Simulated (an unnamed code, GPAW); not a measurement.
# A 12-layer slab of Fe(111): converging a work function, part 2 of 3

Aim: the settings at which the work function of a 12-layer slab of Fe(111) stops moving.

GPAW 26.7.0 and the unnamed code; unnamed-code plane waves; slab in vacuum with a dipole correction, relaxation (the session's first sound run).

So far: Starting point; Relaxation.

## 2. Relaxation (continued)

The valence density, planar mean (density) oscillates, so the rows of the table below give means over windows of 0.84 Å about each position, cut where the curve ends. Its maxima inside the range that stand out by 2 % of the span (Å: e/Å³): 8.09: 1.44, 8.79: 1.54, 9.63: 1.55, 10.46: 1.56, 11.30: 1.57, 12.14: 1.57, 12.98: 1.57, 13.81: 1.55, 14.51: 1.55, 15.49: 1.65, 16.04: 1.68, 16.88: 1.50. Its minima: 8.37: 1.12, 9.21: 1.16, 10.05: 1.15, 10.88: 1.15, 11.72: 1.20, 12.56: 1.17, 13.39: 1.22, 14.09: 1.22, 15.07: 1.03, 15.77: 1.57, 16.46: 1.30.

Valence density, planar mean against z; means over each step:

| z (Å) | density (e/Å³) | rho spin (e/Å³) |
| --- | --- | --- |
| 3.78 | 3.4e-5 | 1.4e-5 |
| 4.62 | 2.4e-4 | 9.6e-5 |
| 5.46 | 0.00168 | 6.5e-4 |
| 6.30 | 0.0121 | 0.00468 |
| 7.14 | 0.149 | 0.0412 |
| 7.98 | 1.16 | 0.216 |
| 8.82 | 1.34 | 0.205 |
| 9.66 | 1.35 | 0.207 |
| 10.50 | 1.35 | 0.198 |
| 11.34 | 1.37 | 0.196 |
| 12.18 | 1.37 | 0.188 |
| 13.02 | 1.38 | 0.191 |
| 13.86 | 1.38 | 0.195 |
| 14.70 | 1.30 | 0.184 |
| 15.54 | 1.51 | 0.224 |
| 16.38 | 1.47 | 0.230 |
| 17.22 | 0.811 | 0.153 |
| 18.06 | 0.0487 | 0.0158 |
| 18.90 | 0.00577 | 0.00189 |
| 19.74 | 7.9e-4 | 2.5e-4 |
| 20.58 | 1.1e-4 | 3.6e-5 |
| 21.42 | 1.6e-5 | 5.0e-6 |

Site moment by atom:

| atom | site moment (μB) |
| --- | --- |
| Fe1 | 2.91 |
| Fe2 | 2.46 |
| Fe3 | 2.54 |
| Fe4 | 2.38 |
| Fe5 | 2.35 |
| Fe6 | 2.22 |
| Fe7 | 2.28 |
| Fe8 | 2.27 |
| Fe9 | 2.30 |
| Fe10 | 2.49 |
| Fe11 | 2.29 |
| Fe12 | 2.77 |

The relaxation lowered the energy of the cell by 0.136 eV.

## 3. Plane waves, PBE

The work function is the vacuum plateau of the electrostatic potential less the Fermi level; a dipole layer lets the two faces have plateaus of their own.

This step: GPAW, PAW setups; slab in vacuum (GPAW 26.7.0).

File run.py:

```python
import json
import numpy as np
from ase import Atoms
from gpaw import GPAW, PW

slab = Atoms(
    ['Fe', 'Fe', 'Fe', 'Fe', 'Fe', 'Fe', 'Fe', 'Fe', 'Fe', 'Fe', 'Fe', 'Fe'],
    positions=[
        [2.02940, 1.17167, 8.00000],
        [4.05879, 2.34335, 8.82850],
        [0.00000, 0.00000, 9.65700],
        [2.02940, 1.17167, 10.48549],
        [4.05879, 2.34335, 11.31399],
        [-0.00000, 0.00000, 12.11954],
        [2.02940, 1.17167, 12.94292],
        [4.05879, 2.34335, 13.74834],
        [-0.00000, 0.00000, 14.55325],
        [2.02940, 1.17167, 15.46102],
        [4.05879, 2.34335, 16.12156],
        [-0.00000, 0.00000, 16.88329]],
    cell=[[4.05879, 0.0, 0.0], [2.0294, 3.51502, 0.0], [0.0, 0.0, 25.11347]],
    pbc=[True, True, False],
    magmoms=[2.5, 2.5, 2.5, 2.5, 2.5, 2.5, 2.5, 2.5, 2.5, 2.5, 2.5, 2.5])

slab.calc = GPAW(mode=PW(400), xc='PBE', kpts={'size': (9, 9, 1), 'gamma': True},
                 occupations={'name': 'fermi-dirac', 'width': 0.1}, nbands='160%',
                 convergence={'density': 1e-05}, maxiter=200,
                 poissonsolver={'dipolelayer': 'xy'},
                 symmetry={'tolerance': 1e-3}, txt='slab.txt')
result = {}
energy = slab.get_potential_energy()
fermi = slab.calc.get_fermi_level()
v = slab.calc.get_electrostatic_potential().mean((0, 1)) - fermi
n = slab.calc.get_pseudo_density().mean((0, 1))
L = slab.cell[2, 2]
z = np.arange(len(v)) * L / len(v)
low, high = slab.positions[:, 2].min(), slab.positions[:, 2].max()
below, above = np.interp([low - 5.8, high + 5.8], z, v)
slopes = [np.interp(x, z, np.gradient(v, z)) for x in (low - 5.8, high + 5.8)]
eps = np.array([[slab.calc.get_eigenvalues(k, s) for k in range(len(slab.calc.get_ibz_k_points()))]
                for s in range(slab.calc.get_number_of_spins())]) - fermi
top, bottom = eps[eps < 0].max(), eps[eps > 0].min()
dipole = slab.get_dipole_moment()[2]
print(f'energy {energy:.4f} eV, Fermi level {fermi:.4f} eV, dipole {dipole:.5f} e A')
print(f'potential 5.8 A off the faces, from the Fermi level: lower {below:.4f} eV, upper {above:.4f} eV')
print(f'slope of the potential there: lower {slopes[0]:.5f}, upper {slopes[1]:.5f} eV/A')
print(f'nearest levels on the mesh: {top:.4f} and {bottom:.4f} eV')
print('magnetic moment', round(slab.get_magnetic_moment(), 3))
result.update(energy=energy, fermi=fermi, dipole=dipole, below=below, above=above, slopes=slopes, edges=[top, bottom],
              z=z.tolist(), v=v.tolist(), n=n.tolist(), positions=slab.positions.tolist(),
              forces=slab.get_forces(apply_constraint=False).tolist(), moments=slab.get_magnetic_moments().tolist())
json.dump(result, open('result.json', 'w'))
```

On the command line:

```sh
$ OMP_NUM_THREADS=1 OPENBLAS_NUM_THREADS=1 python run.py
```

Numbers of over 12 decimals in the logs are rounded to 6 here.

Log:

```text
energy -101.9654 eV, Fermi level 1.5256 eV, dipole -0.00903 e A
potential 5.8 A off the faces, from the Fermi level: lower 3.8775 eV, upper 3.9724 eV
slope of the potential there: lower -0.00005, upper -0.00005 eV/A
nearest levels on the mesh: -0.0009 and 0.0013 eV
magnetic moment 29.3
```

This step gave:

```yaml
dipole_along_the_normal: -0.009033 e·Å
levels_nearest_the_fermi_level_on_the_mesh: -9.31e-4, 0.001251 eV from the Fermi level
upper_work_function: 3.972 eV
lower_work_function: 3.877 eV
sum_of_the_site_moments: 29.04 μB
```

The electrostatic potential energy of an electron (without an applied field's), less the Fermi level, planar mean oscillates, so the rows of the table below give means over windows of 1 Å about each position, cut where the curve ends. Its maxima inside the range that stand out by 2 % of the span (Å: eV): 9.2: -9.11, 10.0: -9.13, 10.9: -9.12, 11.7: -9.40, 12.6: -9.18, 13.3: -9.48, 14.1: -9.41, 15.0: -8.26. Its minima: 8.8: -10.1, 9.6: -10.2, 10.5: -10.2, 11.3: -10.3, 12.1: -10.3, 13.0: -10.3, 13.7: -10.4, 14.5: -9.96, 16.0: -12.0.

Table of electrostatic potential energy of an electron (without an applied field's), less the Fermi level, planar mean by z; means over each step:

| z (Å) | electrostatic potential energy of an electron (without an applied field's), less the Fermi level, planar mean (eV) |
| --- | --- |
| 0 | 3.90 |
| 1 | 3.88 |
| 2 | 3.88 |
| 3 | 3.88 |
| 4 | 3.88 |
| 5 | 3.86 |
| 6 | 3.67 |
| 7 | 1.64 |
| 8 | -7.18 |
| 9 | -9.59 |
| 10 | -9.73 |
| 11 | -9.75 |
| 12 | -9.77 |
| 13 | -9.75 |
| 14 | -9.89 |
| 15 | -9.39 |
| 16 | -11.5 |
| 17 | -6.77 |
| 18 | 2.27 |
| 19 | 3.81 |
| 20 | 3.96 |
| 21 | 3.97 |
| 22 | 3.97 |
| 23 | 3.97 |
| 24 | 3.97 |
| 25 | 3.96 |

The pseudo valence density, planar mean oscillates, so the rows of the table below give means over windows of 0.84 Å about each position, cut where the curve ends. Its maxima inside the range that stand out by 2 % of the span (Å: e/Å³): 7.95: 0.661, 8.79: 0.763, 9.63: 0.771, 10.46: 0.775, 11.30: 0.781, 12.14: 0.783, 12.98: 0.782, 13.81: 0.773, 14.65: 0.740, 15.49: 0.813, 16.11: 0.836, 16.74: 0.692. Its minima: 8.37: 0.547, 9.21: 0.585, 10.05: 0.581, 10.88: 0.583, 11.72: 0.600, 12.56: 0.591, 13.39: 0.609, 14.23: 0.611, 15.07: 0.552, 15.70: 0.752, 16.53: 0.618.

Pseudo valence density, planar mean against z; means over each step:

| z (Å) | pseudo valence density, planar mean (e/Å³) |
| --- | --- |
| 3.78 | 3.5e-5 |
| 4.62 | 2.5e-4 |
| 5.46 | 0.00173 |
| 6.30 | 0.0124 |
| 7.14 | 0.108 |
| 7.98 | 0.546 |
| 8.82 | 0.665 |
| 9.66 | 0.675 |
| 10.50 | 0.677 |
| 11.34 | 0.685 |
| 12.18 | 0.686 |
| 13.02 | 0.689 |
| 13.86 | 0.689 |
| 14.70 | 0.659 |
| 15.54 | 0.743 |
| 16.38 | 0.718 |
| 17.22 | 0.399 |
| 18.06 | 0.0482 |
| 18.90 | 0.00597 |
| 19.74 | 8.2e-4 |
| 20.58 | 1.2e-4 |
| 21.42 | 1.7e-5 |

Site moment by atom:

| atom | site moment (μB) |
| --- | --- |
| Fe1 | 2.87 |
| Fe2 | 2.43 |
| Fe3 | 2.52 |
| Fe4 | 2.36 |
| Fe5 | 2.34 |
| Fe6 | 2.21 |
| Fe7 | 2.26 |
| Fe8 | 2.26 |
| Fe9 | 2.29 |
| Fe10 | 2.47 |
| Fe11 | 2.26 |
| Fe12 | 2.78 |

Force by atom:

| atom | x (eV/Å) | y (eV/Å) | z (eV/Å) | size |
| --- | --- | --- | --- | --- |
| Fe1 | 0.000 | 0.000 | 0.697 | 0.697 |
| Fe2 | 0.000 | 0.000 | 0.489 | 0.489 |
| Fe3 | 0.000 | 0.000 | -0.785 | 0.785 |
| Fe4 | 0.000 | 0.000 | -0.291 | 0.291 |
| Fe5 | 0.000 | 0.000 | -0.306 | 0.306 |
| Fe6 | 0.000 | 0.000 | 0.003 | 0.003 |
| Fe7 | 0.000 | 0.000 | 0.004 | 0.004 |
| Fe8 | 0.000 | 0.000 | 0.001 | 0.001 |
| Fe9 | 0.000 | 0.000 | -0.037 | 0.037 |
| Fe10 | 0.000 | 0.000 | 0.062 | 0.062 |
| Fe11 | 0.000 | 0.000 | 0.055 | 0.055 |
| Fe12 | 0.000 | 0.000 | 0.109 | 0.109 |

The potential is flat to 5.3e-5 eV/Å where it is read, so the vacuum is wide enough. The geometry is the other program's minimum; here the largest force on a free atom is 0.11 eV/Å.

## 4. Cutoff 200

The cutoff limits how sharply the smooth valence waves can vary, which tells mostly near the atoms.

Changes to run.py since step 3:

```diff
@@ -24,3 +24,3 @@
 
-slab.calc = GPAW(mode=PW(400), xc='PBE', kpts={'size': (9, 9, 1), 'gamma': True},
+slab.calc = GPAW(mode=PW(200), xc='PBE', kpts={'size': (9, 9, 1), 'gamma': True},
                  occupations={'name': 'fermi-dirac', 'width': 0.1}, nbands='160%',
```

Log:

```text
energy -82.2269 eV, Fermi level 1.4713 eV, dipole -0.00738 e A
potential 5.8 A off the faces, from the Fermi level: lower 3.9529 eV, upper 4.0942 eV
slope of the potential there: lower -0.00420, upper 0.01177 eV/A
nearest levels on the mesh: -0.0096 and 0.0155 eV
magnetic moment 29.953
```

The run finished. A setting was moved off its sound value on purpose, so it serves as a test and not as the result.

The fault put into the input: a cutoff under that of the base run: the energy of the cell lies 20 eV from the base value (ecut = 200).

Side by side:

| quantity | this run | sound run | difference |
| --- | --- | --- | --- |
| dipole along the normal (e·Å) | -0.0073759 | -0.0090334 | 0.00166 |
| upper work function (eV) | 4.0942 | 3.9724 | 0.122 |
| lower work function (eV) | 3.9529 | 3.8775 | 0.0755 |
| sum of the site moments (μB) | 29.700 | 29.041 | 0.658 |

The two runs differ clearly in the upper work function: 4.09 eV against 3.97 eV.

## 5. Cutoff 300

The cutoff limits how sharply the smooth valence waves can vary, which tells mostly near the atoms.

Changes to run.py since step 4:

```diff
@@ -24,3 +24,3 @@
 
-slab.calc = GPAW(mode=PW(200), xc='PBE', kpts={'size': (9, 9, 1), 'gamma': True},
+slab.calc = GPAW(mode=PW(300), xc='PBE', kpts={'size': (9, 9, 1), 'gamma': True},
                  occupations={'name': 'fermi-dirac', 'width': 0.1}, nbands='160%',
```

Log:

```text
energy -100.3794 eV, Fermi level 1.5299 eV, dipole -0.00897 e A
potential 5.8 A off the faces, from the Fermi level: lower 3.8834 eV, upper 3.9822 eV
slope of the potential there: lower 0.00034, upper -0.00012 eV/A
nearest levels on the mesh: -0.0043 and 0.0037 eV
magnetic moment 29.079
```

The run finished. A setting was moved off its sound value on purpose, so it serves as a test and not as the result.

The fault put into the input: a cutoff under that of the base run: the energy of the cell lies 1.6 eV from the base value (ecut = 300).

The two runs compared:

| quantity | this run | sound run | difference |
| --- | --- | --- | --- |
| dipole along the normal (e·Å) | -0.0089656 | -0.0090334 | 6.8e-5 |
| upper work function (eV) | 3.9822 | 3.9724 | 0.00987 |
| lower work function (eV) | 3.8834 | 3.8775 | 0.00596 |
| sum of the site moments (μB) | 28.750 | 29.041 | -0.291 |

## 6. Cutoff 700: ecut = 700

The cutoff limits how sharply the smooth valence waves can vary, which tells mostly near the atoms.

Changes to run.py since step 5:

```diff
@@ -24,3 +24,3 @@
 
-slab.calc = GPAW(mode=PW(300), xc='PBE', kpts={'size': (9, 9, 1), 'gamma': True},
+slab.calc = GPAW(mode=PW(700), xc='PBE', kpts={'size': (9, 9, 1), 'gamma': True},
                  occupations={'name': 'fermi-dirac', 'width': 0.1}, nbands='160%',
```

Log:

```text
energy -103.4694 eV, Fermi level 1.5243 eV, dipole -0.00897 e A
potential 5.8 A off the faces, from the Fermi level: lower 3.8731 eV, upper 3.9681 eV
slope of the potential there: lower 0.00014, upper -0.00017 eV/A
nearest levels on the mesh: -0.0016 and 0.0003 eV
magnetic moment 29.294
```

Numbers from this step:

| Item | Value |
| --- | --- |
| dipole along the normal | -0.008968 e·Å |
| levels nearest the Fermi level on the mesh | -0.001633, 2.93e-4 eV from the Fermi level |
| upper work function | 3.968 eV |
| lower work function | 3.873 eV |
| sum of the site moments | 29.07 μB |

The electrostatic potential energy of an electron (without an applied field's), less the Fermi level, planar mean oscillates, so the rows of the table below give means over windows of 0.5 Å about each position, cut where the curve ends. Its maxima inside the range that stand out by 2 % of the span (Å: eV): 9.26: -9.09, 10.05: -9.12, 10.91: -9.11, 11.69: -9.40, 12.56: -9.17, 13.34: -9.44, 14.20: -9.39, 14.99: -8.24. Its minima: 8.87: -10.1, 9.65: -10.2, 10.52: -10.2, 11.30: -10.3, 12.09: -10.3, 12.95: -10.3, 13.73: -10.4, 14.52: -9.98, 16.01: -12.0.

Table of electrostatic potential energy of an electron (without an applied field's), less the Fermi level, planar mean by z; means over each step:

| z (Å) | electrostatic potential energy of an electron (without an applied field's), less the Fermi level, planar mean (eV) |
| --- | --- |
| 0.0 | 3.90 |
| 0.5 | 3.88 |
| 1.0 | 3.87 |
| 1.5 | 3.87 |
| 2.0 | 3.87 |
| 2.5 | 3.87 |
| 3.0 | 3.87 |
| 3.5 | 3.87 |
| 4.0 | 3.87 |
| 4.5 | 3.87 |
| 5.0 | 3.86 |
| 5.5 | 3.82 |
| 6.0 | 3.69 |
| 6.5 | 3.30 |
| 7.0 | 2.00 |
| 7.5 | -2.16 |
| 8.0 | -8.03 |
| 8.5 | -9.19 |
| 9.0 | -9.68 |
| 9.5 | -9.74 |
| 10.0 | -9.44 |
| 10.5 | -9.89 |
| 11.0 | -9.48 |
| 11.5 | -9.87 |
| 12.0 | -9.96 |
| 12.5 | -9.46 |
| 13.0 | -10.0 |
| 13.5 | -9.85 |
| 14.0 | -9.82 |
| 14.5 | -9.70 |
| 15.0 | -8.68 |
| 15.5 | -11.0 |
| 16.0 | -11.8 |
| 16.5 | -10.3 |
| 17.0 | -7.46 |
| 17.5 | -0.790 |
| 18.0 | 2.55 |
| 18.5 | 3.54 |
| 19.0 | 3.84 |
| 19.5 | 3.93 |
| 20.0 | 3.96 |
| 20.5 | 3.96 |
| 21.0 | 3.97 |
| 21.5 | 3.97 |
| 22.0 | 3.97 |
| 22.5 | 3.97 |
| 23.0 | 3.97 |
| 23.5 | 3.97 |
| 24.0 | 3.97 |
| 24.5 | 3.97 |
| 25.0 | 3.95 |

The pseudo valence density, planar mean oscillates, so the rows of the table below give means over windows of 1 Å about each position, cut where the curve ends. Its maxima inside the range that stand out by 2 % of the span (Å: e/Å³): 8.0: 0.682, 8.8: 0.763, 9.7: 0.757, 10.5: 0.774, 11.3: 0.781, 12.1: 0.781, 12.9: 0.769, 13.8: 0.773, 14.6: 0.761, 15.5: 0.808, 16.2: 0.826, 16.8: 0.709. Its minima: 8.3: 0.560, 9.3: 0.583, 10.0: 0.581, 10.8: 0.595, 11.8: 0.608, 12.6: 0.591, 13.3: 0.603, 14.1: 0.597, 15.1: 0.553, 15.9: 0.747, 16.5: 0.626.

Table of pseudo valence density, planar mean by z; means over each step:

z (Å), pseudo valence density, planar mean (e/Å³) and a bar:
```
        4      0.000 
        5      0.001 
        6      0.006 
        7      0.079 ###
        8      0.532 #####################
        9      0.669 ##########################
       10      0.686 ###########################
       11      0.689 ###########################
       12      0.682 ###########################
       13      0.679 ###########################
       14      0.694 ###########################
       15      0.670 ##########################
       16      0.762 ##############################
       17      0.513 ####################
       18      0.060 ##
       19      0.005 
       20      0.000 
       21      0.000
```

Force by atom:

| atom | x (eV/Å) | y (eV/Å) | z (eV/Å) | size |
| --- | --- | --- | --- | --- |
| Fe1 | 0.000 | 0.000 | 0.701 | 0.701 |
| Fe2 | 0.000 | 0.000 | 0.492 | 0.492 |
| Fe3 | 0.000 | 0.000 | -0.779 | 0.779 |
| Fe4 | 0.000 | 0.000 | -0.293 | 0.293 |
| Fe5 | 0.000 | 0.000 | -0.310 | 0.310 |
| Fe6 | 0.000 | 0.000 | 0.000 | 0.000 |
| Fe7 | 0.000 | 0.000 | 0.005 | 0.005 |
| Fe8 | 0.000 | 0.000 | -0.007 | 0.007 |
| Fe9 | 0.000 | 0.000 | -0.042 | 0.042 |
| Fe10 | 0.000 | 0.000 | 0.050 | 0.050 |
| Fe11 | 0.000 | 0.000 | 0.065 | 0.065 |
| Fe12 | 0.000 | 0.000 | 0.120 | 0.120 |

The upper face's work function is 3.968 eV, against 3.972 eV in the first plane-wave PBE run at this geometry.

## 7. K mesh 3×3

The mesh in the plane samples the bands: a metal's Fermi level needs it dense, and band edges must lie on it.

Changes to run.py since step 6:

```diff
@@ -24,3 +24,3 @@
 
-slab.calc = GPAW(mode=PW(700), xc='PBE', kpts={'size': (9, 9, 1), 'gamma': True},
+slab.calc = GPAW(mode=PW(400), xc='PBE', kpts={'size': (3, 3, 1), 'gamma': True},
                  occupations={'name': 'fermi-dirac', 'width': 0.1}, nbands='160%',
```

Log:

```text
energy -102.1054 eV, Fermi level 1.5188 eV, dipole -0.00825 e A
potential 5.8 A off the faces, from the Fermi level: lower 3.8881 eV, upper 3.9731 eV
slope of the potential there: lower -0.00005, upper -0.00005 eV/A
nearest levels on the mesh: -0.0285 and 0.0088 eV
magnetic moment 29.258
```

The run finished with changed settings (kpts = [3, 3]); it serves as a test.

Side by side:

| quantity | this run | sound run | difference |
| --- | --- | --- | --- |
| dipole along the normal (e·Å) | -0.0082467 | -0.0090334 | 7.9e-4 |
| upper work function (eV) | 3.9731 | 3.9724 | 7.1e-4 |
| lower work function (eV) | 3.8881 | 3.8775 | 0.0106 |
| sum of the site moments (μB) | 28.904 | 29.041 | -0.137 |

## 8. K mesh 5×5

The mesh in the plane samples the bands: a metal's Fermi level needs it dense, and band edges must lie on it.

Changes to run.py since step 7:

```diff
@@ -24,3 +24,3 @@
 
-slab.calc = GPAW(mode=PW(400), xc='PBE', kpts={'size': (3, 3, 1), 'gamma': True},
+slab.calc = GPAW(mode=PW(400), xc='PBE', kpts={'size': (5, 5, 1), 'gamma': True},
                  occupations={'name': 'fermi-dirac', 'width': 0.1}, nbands='160%',
```

Log:

```text
energy -101.9489 eV, Fermi level 1.5300 eV, dipole -0.00894 e A
potential 5.8 A off the faces, from the Fermi level: lower 3.8640 eV, upper 3.9576 eV
slope of the potential there: lower -0.00005, upper -0.00005 eV/A
nearest levels on the mesh: -0.0016 and 0.0082 eV
magnetic moment 29.449
```

The run finished with changed settings (kpts = [5, 5]); it serves as a test.

Side by side:

| quantity | this run | sound run | difference |
| --- | --- | --- | --- |
| dipole along the normal (e·Å) | -0.0089379 | -0.0090334 | 9.6e-5 |
| upper work function (eV) | 3.9576 | 3.9724 | -0.0148 |
| lower work function (eV) | 3.8640 | 3.8775 | -0.0135 |
| sum of the site moments (μB) | 29.141 | 29.041 | 0.0998 |

## 9. K mesh 14×14: kpts = [14, 14]

The mesh in the plane samples the bands: a metal's Fermi level needs it dense, and band edges must lie on it.

Changes to run.py since step 8:

```diff
@@ -24,3 +24,3 @@
 
-slab.calc = GPAW(mode=PW(400), xc='PBE', kpts={'size': (5, 5, 1), 'gamma': True},
+slab.calc = GPAW(mode=PW(400), xc='PBE', kpts={'size': (14, 14, 1), 'gamma': True},
                  occupations={'name': 'fermi-dirac', 'width': 0.1}, nbands='160%',
```

Log:

```text
energy -101.9652 eV, Fermi level 1.5247 eV, dipole -0.00895 e A
potential 5.8 A off the faces, from the Fermi level: lower 3.8787 eV, upper 3.9725 eV
slope of the potential there: lower -0.00005, upper -0.00005 eV/A
nearest levels on the mesh: -0.0005 and 0.0001 eV
magnetic moment 29.315
```

Numbers from this step:

```
dipole along the normal                    : -0.008947 e·Å
levels nearest the Fermi level on the mesh : -4.57e-4, 7.68e-5 eV from the Fermi level
upper work function                        : 3.973 eV
lower work function                        : 3.879 eV
sum of the site moments                    : 29.05 μB
```

The upper face's work function is 3.973 eV, against 3.972 eV in the first plane-wave PBE run at this geometry.

## 10. Scheme Fermi-Dirac, smearing 0.3

Smearing changes the occupations near the Fermi level, and with them the level itself. Smearing helps the SCF of a metal converge, but it blurs occupations at band edges near the Fermi level.

Changes to run.py since step 9:

```diff
@@ -24,4 +24,4 @@
 
-slab.calc = GPAW(mode=PW(400), xc='PBE', kpts={'size': (14, 14, 1), 'gamma': True},
-                 occupations={'name': 'fermi-dirac', 'width': 0.1}, nbands='160%',
+slab.calc = GPAW(mode=PW(400), xc='PBE', kpts={'size': (9, 9, 1), 'gamma': True},
+                 occupations={'name': 'fermi-dirac', 'width': 0.3}, nbands='160%',
                  convergence={'density': 1e-05}, maxiter=200,
```

Log:

```text
energy -101.8036 eV, Fermi level 1.4950 eV, dipole -0.00776 e A
potential 5.8 A off the faces, from the Fermi level: lower 4.0122 eV, upper 4.0909 eV
slope of the potential there: lower -0.00008, upper -0.00003 eV/A
nearest levels on the mesh: -0.0024 and 0.0179 eV
magnetic moment 27.653
```

Numbers from this step:

```
dipole along the normal                    : -0.007763 e·Å
levels nearest the Fermi level on the mesh : -0.002390, 0.01794 eV from the Fermi level
upper work function                        : 4.091 eV
lower work function                        : 4.012 eV
sum of the site moments                    : 27.43 μB
```

The upper face's work function is 4.091 eV, against 3.972 eV in the first plane-wave PBE run at this geometry.

(Continued in part 3 of 3.)

[Logs are printed without paths, hosts, clocks, repeated set-up lines and the standing remarks that a program may print on its own settings, such as how far it seeks lower states.]

[Hosts, paths, dates, database ids (printed as entryN), source tags and the programs' standing remarks are cut or masked in the printed files.]
